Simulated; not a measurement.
# Simulated STM of Rh(331)

What would an STM show on Rh(331) at several biases?

Program: an electronic-structure code. Level of theory: plane-wave DFT, PBE, built-in PAW, in the first sound run; inputs show where later runs differ. Results are calculated unless marked as measured.

## (1) Starting point

The cell holds 11 atoms: 11 Rh. Cell: a = 2.687 Å, b = 6.008 Å, c = 25.718 Å, α = 90.0°, β = 90.0°, γ = 102.9°. Vacuum lies along c.

## (2) Relaxation

The structure is relaxed first, because levels and dipoles at a surface follow the positions of the outer atoms.

input.yaml reads:

```yaml
crystal:
  lattice:
    - [2.68700577, 0.0, 0.0]
    - [-1.34350288, 5.8561933, 0.0]
    - [0.0, 0.0, 25.7177978871]
  atoms:
    - { symbol: Rh, position: [0.05263158, 0.10526316, 0.330510413] }
    - { symbol: Rh, position: [0.73684211, 0.47368421, 0.3644083304] }
    - { symbol: Rh, position: [0.42105263, 0.84210526, 0.3983062478] }
    - { symbol: Rh, position: [0.10526316, 0.21052632, 0.4322041652] }
    - { symbol: Rh, position: [0.78947368, 0.57894737, 0.4661020826] }
    - { symbol: Rh, position: [0.47368421, 0.94736842, 0.5] }
    - { symbol: Rh, position: [0.15789474, 0.31578947, 0.5338979174] }
    - { symbol: Rh, position: [0.84210526, 0.68421053, 0.5677958348] }
    - { symbol: Rh, position: [0.52631579, 0.05263158, 0.6016937522] }
    - { symbol: Rh, position: [0.21052632, 0.42105263, 0.6355916696] }
    - { symbol: Rh, position: [0.89473684, 0.78947368, 0.669489587] }
kpoints:
  mp_grid: { grid: [10, 5, 1] }
hamiltonian:
  xc: pbe
scf:
  occupations: { method: fermi_dirac, width: 0.1 }
  convergence: { dr2_threshold: 1.0e-08 }
efield:
  axis: 3
  dipole_correction: true
  ramp_position: 0.97
  ramp_width: 0.06
relax:
  f_tol: 0.015
  max_steps: 90
  constraints: [{ sites: [0, 1, 2] }]
output:
  write_potential: true
  write_density: true
  volumetric_format: npy
```

Launch:

```bash
dft run input.yaml --threads 4 --pin off --max-ram 6144MiB --backend cpu --events-out ev --progress --plain --runs-dir out
```

Numbers of over 12 decimals in the logs are rounded to 6 here.

What it wrote:

```text
Warning: crystal.symmetry: narrowed to the stabiliser of the k-point mesh — unitary ops 2 → 1; excluded 1 operation that carries a point of the 10×5×1 mesh (shift [0, 0, 0]) off the mesh (the run samples exactly the mesh kpoints.mp_grid names, as under crystal.symmetry.detect: false, and its converged state has the mesh's symmetry, not the crystal's; ε∞, the Born charges and the force constants of a linear response (`dielectric:` by the response, `phonons.method: dfpt`) are averaged over those of the crystal's operations that the state keeps within a tolerance, where `mesh_tensors`, `unaveraged_element` or `gamma_mean_max_change_ev_ang2` stands beside them; [rest of the remark cut]
Engine: dft, aarch64-unknown-linux-gnu
Pseudopotentials: kind: paw
Pseudopotential: Rh, paw, valence charge 17, recommended cutoff 420 eV (normal), Rh.paw
Functional definition: PBE
  parameter kappa = 0.804
  parameter beta = 0.066725
  exchange = pbe_x(kappa = kappa, mu = beta*pi^2/3)
  correlation = pbe_c(beta = beta)
Crystal: 11 atoms, lattice volume = 404.686 Å³
Basis set: ecut = 420 eV, 7947 PW (Γ), exchange–correlation on 36×90×360 points (8 copies of the dense FFT grid, shifted against one another)
Bands: 113, of which v1, the nominal top of the filled ones, is band 94 counted from 1 (93 counted from 0)
Symmetry: 1 space group operations
k-points: 26 of 50 (time reversal used)
Non-local potential: Rh, projectors of the file, l = 0: 3, l = 1: 2, l = 2: 2, l = 3: 1
PAW form: soft (Blöchl's): semilocal exchange-correlation on the pseudo side does not see the compensation charge
PAW one-centre angular grid: Rh, 590 points (default); XC on 64 Gauss nodes
Initial density: superposition of atomic densities (neutral atoms: chi_scale 0, normalization atom), corrected by the library's trained network
Initial wavefunctions: pseudopotential atomic-orbital guess
Functional: x = pbe(κ = 0.804, μ = 0.219515), c = pbe(β = 0.066725)
SCF iter   1: F=—  HF=-70427.332879 eV  |F-HF|=—  |Δ(HF+E_count)|=         —  Δρ=5.82e-3  dr2=4.09e-1  ethr=1.77e-3  p=0.000 e·Å  D=6.00e-11 V/Å  ΔV_dip=-0.00 eV  dr2_dipole=9.67e-7  V_vac-E_F(+/−)=4.54/4.54 eV  ⟨swp⟩=7.8  Hψ=13350  notcnv=0  defer=31
efield: sawtooth ramp at fractional position 0.9700 (set: `efield.ramp_position`, or a place that a band, a saddle search or an elastic batch's reference lends), width 0.0600; the density the first Hamiltonian is built on has a dipole p = 0.000 e·Å; the dipole correction subtracts the counter field D = 6.00e-11 V/Å, which shifts the + side's vacuum level by -0.00 eV against the − side's; the planar-averaged density in the ramp window peaks in size at 1.6e-5 e/Å³
preconditioner: auto → LDOS  [metal: Δε(μ)=0.005 eV  Ē_g=5.440 eV  σ=0.100 eV  W_gap=0.01  n_scr=70 (ndim 8)  ℏωp=18.4 eV  f_vac=0.567  D(μ)=17.96/eV (n_scr^D=146)  β→1.0]
SCF iter   2: F=—  HF=-70427.330040 eV  |F-HF|=—  |Δ(HF+E_count)|=   2.84e-3  Δρ=2.41e-3  dr2=2.04e-2  ethr=2.19e-4  p=-0.000 e·Å  D=-1.13e-5 V/Å  ΔV_dip=0.00 eV  dr2_dipole=1.08e-8  V_vac-E_F(+/−)=4.77/4.77 eV  ⟨swp⟩=2.2  Hψ=3703  notcnv=0  defer=64
SCF iter   3: F=—  HF=-70427.328206 eV  |F-HF|=—  |Δ(HF+E_count)|=   1.83e-3  Δρ=1.32e-3  dr2=1.44e-2  ethr=1.09e-5  p=0.000 e·Å  D=6.84e-6 V/Å  ΔV_dip=-0.00 eV  dr2_dipole=6.83e-7  V_vac-E_F(+/−)=4.74/4.74 eV  ⟨swp⟩=3.3  Hψ=6664  notcnv=0  defer=64
SCF iter   4: F=—  HF=-70427.326043 eV  |F-HF|=—  |Δ(HF+E_count)|=   2.16e-3  Δρ=6.11e-4  dr2=2.45e-3  ethr=7.71e-6  p=0.000 e·Å  D=9.75e-7 V/Å  ΔV_dip=-0.00 eV  dr2_dipole=2.06e-8  V_vac-E_F(+/−)=4.75/4.75 eV  ⟨swp⟩=2.0  Hψ=4038  notcnv=0  defer=64
SCF iter   5: F=—  HF=-70427.325833 eV  |F-HF|=—  |Δ(HF+E_count)|=   2.10e-4  Δρ=1.24e-4  dr2=1.37e-4  ethr=1.31e-6  p=0.000 e·Å  D=2.17e-6 V/Å  ΔV_dip=-0.00 eV  dr2_dipole=1.11e-8  V_vac-E_F(+/−)=4.75/4.75 eV  ⟨swp⟩=2.2  Hψ=4199  notcnv=0  defer=64
SCF iter   6: F=—  HF=-70427.325836 eV  |F-HF|=—  |Δ(HF+E_count)|=   2.63e-6  Δρ=3.61e-5  dr2=1.33e-5  ethr=7.31e-8  p=-0.000 e·Å  D=-1.00e-7 V/Å  ΔV_dip=0.00 eV  dr2_dipole=3.05e-10  V_vac-E_F(+/−)=4.76/4.76 eV  ⟨swp⟩=2.1  Hψ=4473  notcnv=0  defer=64
SCF iter   7: F=—  HF=-70427.325583 eV  |F-HF|=—  |Δ(HF+E_count)|=   2.53e-4  Δρ=1.11e-5  dr2=4.75e-7  ethr=7.12e-9  p=0.000 e·Å  D=4.33e-7 V/Å  ΔV_dip=-0.00 eV  dr2_dipole=1.06e-10  V_vac-E_F(+/−)=4.76/4.76 eV  ⟨swp⟩=2.3  Hψ=4525  notcnv=0  defer=64
SCF iter   8: F=—  HF=-70427.325584 eV  |F-HF|=—  |Δ(HF+E_count)|=   9.44e-7  Δρ=3.17e-6  dr2=4.97e-8  ethr=2.54e-10  p=0.000 e·Å  D=5.46e-8 V/Å  ΔV_dip=-0.00 eV  dr2_dipole=9.62e-18  V_vac-E_F(+/−)=4.76/4.76 eV  ⟨swp⟩=2.7  Hψ=5897  notcnv=0  defer=64
SCF iter   9: F=-70427.325584 eV  HF=-70427.325584 eV  |F-HF|=2.35e-8  |Δ(HF+E_count)|=   1.40e-7  Δρ=1.15e-6  dr2=7.31e-9  ethr=5.35e-12  p=0.000 e·Å  D=1.33e-7 V/Å  ΔV_dip=-0.00 eV  dr2_dipole=1.40e-11  V_vac-E_F(+/−)=4.76/4.76 eV  ⟨swp⟩=10.1  Hψ=21870  notcnv=0
SCF 1 converged in 9 iterations: F = -70427.325584 eV  dr2 = 7.31e-9
  greatest PAW one-centre occupation: 1.000 electrons in one spin orbital (limit 2), on the Rh atom at site 5 (counted from 0), in its partial waves of l = 0
relax step   1: F+E_penalty+E_count = -70427.32558403 eV  Δ(F+E_penalty+E_count) = +0.000e0 eV  max|allowed force component| = 6.899e-1 eV/Å  Δτ_max = 0.0000 Å  (9 SCF iters, accepted)
Initial density: handed on by an earlier stage of this run
Initial wavefunctions: those handed on with the density
iter 1 solved again at ethr=4.50e-4 eV; its pass at ethr=3.10e-3 eV (dr2=8.42e-1 eV) is discarded
SCF iter   1: F=—  HF=-70427.404335 eV  |F-HF|=—  |Δ(HF+E_count)|=         —  Δρ=9.25e-3  dr2=7.47e-1  ethr=4.50e-4  p=-0.000 e·Å  D=-5.21e-7 V/Å  ΔV_dip=0.00 eV  dr2_dipole=1.57e-1  V_vac-E_F(+/−)=4.75/4.75 eV  ⟨swp⟩=1.1  Hψ=9425  notcnv=0  defer=67
efield: sawtooth ramp at fractional position 0.9700 (set: `efield.ramp_position`, or a place that a band, a saddle search or an elastic batch's reference lends), width 0.0600; the density the first Hamiltonian is built on has a dipole p = -0.000 e·Å; the dipole correction subtracts the counter field D = -5.21e-7 V/Å, which shifts the + side's vacuum level by +0.00 eV against the − side's; the planar-averaged density in the ramp window peaks in size at 7.9e-6 e/Å³
preconditioner: auto → LDOS  [metal: Δε(μ)=0.004 eV  Ē_g=5.478 eV  σ=0.100 eV  W_gap=0.01  n_scr=70 (ndim 8)  ℏωp=18.4 eV  f_vac=0.569  D(μ)=18.05/eV (n_scr^D=150)  β→1.0]
[...]
SCF iter   7: F=—  HF=-70427.386842 eV  |F-HF|=—  |Δ(HF+E_count)|=   2.26e-4  Δρ=6.04e-6  dr2=2.11e-7  ethr=2.73e-9  p=-0.000 e·Å  D=-2.09e-4 V/Å  ΔV_dip=0.01 eV  dr2_dipole=2.54e-8  V_vac-E_F(+/−)=4.76/4.76 eV  ⟨swp⟩=2.0  Hψ=3806  notcnv=0  defer=68
SCF iter   8: F=—  HF=-70427.386843 eV  |F-HF|=—  |Δ(HF+E_count)|=   3.60e-7  Δρ=1.74e-6  dr2=1.70e-8  ethr=1.13e-10  p=-0.000 e·Å  D=-2.01e-4 V/Å  ΔV_dip=0.01 eV  dr2_dipole=1.11e-9  V_vac-E_F(+/−)=4.76/4.76 eV  ⟨swp⟩=2.1  Hψ=4537  notcnv=0  defer=68
SCF iter   9: F=-70427.386843 eV  HF=-70427.386843 eV  |F-HF|=1.61e-8  |Δ(HF+E_count)|=   4.40e-8  Δρ=5.83e-7  dr2=2.30e-9  ethr=5.35e-12  p=-0.000 e·Å  D=-1.98e-4 V/Å  ΔV_dip=0.01 eV  dr2_dipole=1.58e-13  V_vac-E_F(+/−)=4.76/4.76 eV  ⟨swp⟩=9.7  Hψ=20228  notcnv=0
SCF 3 converged in 9 iterations: F = -70427.386843 eV  dr2 = 2.30e-9
relax step   3: F+E_penalty+E_count = -70427.38684269 eV  Δ(F+E_penalty+E_count) = -1.007e-2 eV  max|allowed force component| = 3.655e-2 eV/Å  Δτ_max = 0.0388 Å  (9 SCF iters, accepted)
SCF iter   1: F=—  HF=-70427.387345 eV  |F-HF|=—  |Δ(HF+E_count)|=         —  Δρ=4.70e-4  dr2=7.53e-4  ethr=1.61e-5  p=-0.000 e·Å  D=-1.98e-4 V/Å  ΔV_dip=0.01 eV  dr2_dipole=1.72e-5  V_vac-E_F(+/−)=4.76/4.76 eV  ⟨swp⟩=2.0  Hψ=5016  notcnv=0  defer=68
efield: sawtooth ramp at fractional position 0.9700 (set: `efield.ramp_position`, or a place that a band, a saddle search or an elastic batch's reference lends), width 0.0600; the density the first Hamiltonian is built on has a dipole p = -0.000 e·Å; the dipole correction subtracts the counter field D = -1.98e-4 V/Å, which shifts the + side's vacuum level by +0.01 eV against the − side's; the planar-averaged density in the ramp window peaks in size at 4.7e-6 e/Å³
preconditioner: auto → LDOS  [metal: Δε(μ)=0.011 eV  Ē_g=5.470 eV  σ=0.100 eV  W_gap=0.03  n_scr=70 (ndim 8)  ℏωp=18.4 eV  f_vac=0.568  D(μ)=17.95/eV (n_scr^D=146)  β→1.0]
SCF iter   2: F=—  HF=-70427.387299 eV  |F-HF|=—  |Δ(HF+E_count)|=   4.64e-5  Δρ=2.12e-4  dr2=1.26e-4  ethr=4.03e-7  p=-0.001 e·Å  D=-3.02e-4 V/Å  ΔV_dip=0.01 eV  dr2_dipole=5.63e-6  V_vac-E_F(+/−)=4.77/4.76 eV  ⟨swp⟩=2.0  Hψ=4991  notcnv=0  defer=69
SCF iter   3: F=—  HF=-70427.387280 eV  |F-HF|=—  |Δ(HF+E_count)|=   1.93e-5  Δρ=7.53e-5  dr2=3.22e-5  ethr=6.74e-8  p=-0.001 e·Å  D=-2.35e-4 V/Å  ΔV_dip=0.01 eV  dr2_dipole=3.70e-8  V_vac-E_F(+/−)=4.77/4.76 eV  ⟨swp⟩=2.5  Hψ=5332  notcnv=0  defer=69
SCF iter   4: F=—  HF=-70427.387271 eV  |F-HF|=—  |Δ(HF+E_count)|=   9.01e-6  Δρ=3.06e-5  dr2=5.25e-6  ethr=1.72e-8  p=-0.001 e·Å  D=-2.64e-4 V/Å  ΔV_dip=0.01 eV  dr2_dipole=2.60e-8  V_vac-E_F(+/−)=4.77/4.76 eV  ⟨swp⟩=2.8  Hψ=5246  notcnv=0  defer=69
SCF iter   5: F=—  HF=-70427.387037 eV  |F-HF|=—  |Δ(HF+E_count)|=   2.34e-4  Δρ=8.97e-6  dr2=4.73e-7  ethr=2.81e-9  p=-0.001 e·Å  D=-2.63e-4 V/Å  ΔV_dip=0.01 eV  dr2_dipole=9.69e-10  V_vac-E_F(+/−)=4.77/4.76 eV  ⟨swp⟩=2.1  Hψ=4172  notcnv=0  defer=69
SCF iter   6: F=—  HF=-70427.387038 eV  |F-HF|=—  |Δ(HF+E_count)|=   7.51e-7  Δρ=3.23e-6  dr2=6.60e-8  ethr=2.53e-10  p=-0.001 e·Å  D=-2.62e-4 V/Å  ΔV_dip=0.01 eV  dr2_dipole=3.10e-9  V_vac-E_F(+/−)=4.77/4.76 eV  ⟨swp⟩=2.3  Hψ=4311  notcnv=0  defer=69
SCF iter   7: F=-70427.387038 eV  HF=-70427.387038 eV  |F-HF|=2.42e-8  |Δ(HF+E_count)|=   1.61e-7  Δρ=9.23e-7  dr2=5.29e-9  ethr=5.35e-12  p=-0.001 e·Å  D=-2.63e-4 V/Å  ΔV_dip=0.01 eV  dr2_dipole=3.07e-10  V_vac-E_F(+/−)=4.77/4.76 eV  ⟨swp⟩=8.1  Hψ=21858  notcnv=0
SCF 4 converged in 7 iterations: F = -70427.387038 eV  dr2 = 5.29e-9
relax step   4: F+E_penalty+E_count = -70427.38703771 eV  Δ(F+E_penalty+E_count) = -1.950e-4 eV  max|allowed force component| = 6.455e-3 eV/Å  Δτ_max = 0.0052 Å  (7 SCF iters, accepted)
NSCF: frozen V_eff on 26 k-points
the band table was solved once a step of the walk had ended and its energy, with any forces and stress, was formed, with the checks that follow a solve (15392 applications of the Hamiltonian). They found nothing against the state; the energy, forces and stress were not computed again (output.eigenvalues in the input reference)
WARN: The input density's exchange-correlation potential varies sharply where the density is thin. Do not read a vacuum level from v_tot or v_xc, or from such a field of the output density. On a cell that repeats whose density bears no net charge and no dipole along the vacuum's axis use v_es (v_loc + v_h of the components); under efield.dipole_correction with no amplitude use v_es + v_field, which holds any external [...]
SCF converged after 7 iterations
Free energy (F): -70427.387038 eV
Harris-Foulkes:  -70427.387038 eV  (|F-HF|=2.42e-8)
Internal energy: -70426.793527 eV  (E = F + TS)
E sigma→0 (E₀):  -70427.090283 eV
Entropy (-TS):   -0.593510 eV (-53.955 meV/atom)
Fermi energy:    5.376422 eV
Dipole field:    D = -0.000279 V/Å  (p = -0.000625 e·Å, saw-weighted, corrected)
Work function:   Φ+ = 4.7659 eV   Φ− = 4.7587 eV
Levels:          The Fermi level and band energies are counted from a zero that moves with the ramp; work functions are not
--- Per-component energies (eV) ---
  E_band       = -4068.784050
  E_kinetic    = 6297.979462
  E_local      = -355816.942728  (includes V_loc(G=0)·N_el)
  E_nonlocal   = 3909.980303
  E_hartree    = 173790.353087
  E_xc         = -2433.027633
  E_vxc        = -3053.241662  (∫ρ·V_xc dr)
  E_paw        = -39459.328634  (= ΣΔE_a)
  E_vpaw       = -2987.273495  (= ΣTr[D̂ρ^β])
  E_aug_tail   = 0.009421  (compensation charges beyond the density's cutoff)
  E_efield     = 0.000000  (sawtooth field / dipole correction)
  E_vefield    = 0.000274  (∫n·V_field dr)
  E_ewald      = 143284.183193
  E_smearing   = -0.593510  (= −TS)
  E_closure    = 0.000000  (closes the sum)
  Σ components = -70427.387038   (vs F -70427.387038, Δ=0.00e0)
--- Forces (eV/Å), atoms counted from 1 ---
  atom   1  Rh    -0.00132616     0.16831433     0.66958703
  atom   2  Rh     0.00011892    -0.01804974    -0.14629070
  atom   3  Rh     0.00124406    -0.14938816    -0.52377991
  atom   4  Rh    -0.00002972    -0.00141130    -0.00588346
  atom   5  Rh     0.00000271     0.00028345     0.00300302
  atom   6  Rh     0.00000017     0.00101206     0.00238330
  atom   7  Rh     0.00000037    -0.00068193    -0.00118410
  atom   8  Rh    -0.00004459    -0.00134514    -0.00513719
  atom   9  Rh     0.00003076     0.00174301     0.00645484
  atom  10  Rh     0.00003977     0.00026878     0.00141495
  atom  11  Rh    -0.00003575    -0.00070814    -0.00058238
  max |Σ_I F_I| component: 3.72e-5 eV/Å
--- Band table (eV; the first three rows and the last of 26) ---
  k-point 0: bands = [... 90 lower, 4.8496, 4.9695, 5.0068, 5.3493, 5.4064, 5.5818, 5.6296, 5.7213, ... 15 higher]
  k-point 1: bands = [... 90 lower, 4.9116, 4.9216, 5.0918, 5.2027, 5.2341, 5.3845, 5.4897, 5.4936, ... 15 higher]
  k-point 2: bands = [... 90 lower, 4.8441, 4.8829, 4.9352, 5.1105, 5.2683, 5.3912, 5.4489, 5.6175, ... 15 higher]
  k-point 25: bands = [... 90 lower, 5.8193, 5.8588, 5.8986, 5.9677, 6.0160, 6.0913, 6.1584, 6.2178, ... 15 higher]
--- Relaxed structure (4 steps of the walk, 4 accepted, 0 SCFs on fresh bases) ---
  F+E_penalty+E_count = -70427.38703771 eV   max|allowed force component| = 6.455e-3 eV/Å
  atoms:
    - { symbol: Rh, position: [0.052632, 0.10526316, 0.330510] }
    - { symbol: Rh, position: [0.736842105, 0.47368421, 0.364408] }
    - { symbol: Rh, position: [0.421053, 0.842105, 0.398306] }
    - { symbol: Rh, position: [0.107485, 0.214441, 0.431479] }
    - { symbol: Rh, position: [0.792489, 0.584919, 0.466712] }
    - { symbol: Rh, position: [0.475420, 0.950720, 0.500582] }
    - { symbol: Rh, position: [0.157443, 0.314710, 0.533883] }
    - { symbol: Rh, position: [0.842786, 0.685845, 0.568439] }
    - { symbol: Rh, position: [0.530669, 0.061097, 0.604490] }
    - { symbol: Rh, position: [0.212851, 0.425333, 0.636149] }
    - { symbol: Rh, position: [0.894555, 0.788568, 0.667282] }
```

Wall time 2.6 min (4 threads of Arm Neoverse V1, shared host); peak memory 1.6 GiB; 10 min of CPU time.

The steps of the relaxation:

| step | energy less that of the first step (eV) | largest force component (eV/Å) |
| --- | --- | --- |
| 1 | 0.0000 | 0.6899 |
| 2 | -0.0512 | 0.4150 |
| 3 | -0.0613 | 0.0365 |
| 4 | -0.0615 | 0.0065 |

The atoms that moved most (Å):

| atom | dx | dy | dz | length |
| --- | --- | --- | --- | --- |
| Rh9 | 0.000 | 0.050 | 0.072 | 0.087 |
| Rh11 | 0.001 | -0.005 | -0.057 | 0.057 |
| Rh5 | 0.000 | 0.035 | 0.016 | 0.038 |
| Rh4 | 0.001 | 0.023 | -0.019 | 0.030 |
| Rh10 | 0.000 | 0.025 | 0.014 | 0.029 |
| Rh6 | 0.000 | 0.020 | 0.015 | 0.025 |
| Rh8 | 0.000 | 0.010 | 0.017 | 0.019 |
| Rh7 | 0.000 | -0.006 | 0.000 | 0.006 |

This step gave:

- energy at zero smearing: -70427.0903 eV
- work function, upper face: 4.766 eV
- dipole along the normal: -6.25e-4 e·Å

The relaxation took 4 steps and lowered the energy by 0.061 eV; the largest force on the free atoms ends at 0.0065 eV/Å.

The work function of the upper face is 4.77 eV.

(Part 1 of 3 ends here.)

[Logs are printed without paths, hosts, clocks, repeated set-up lines and the standing remarks that a program may print on its own settings, such as how far it seeks lower states.]

[Hosts, paths, dates, database ids (printed as entryN), source tags and the programs' standing remarks are cut or masked in the printed files.]
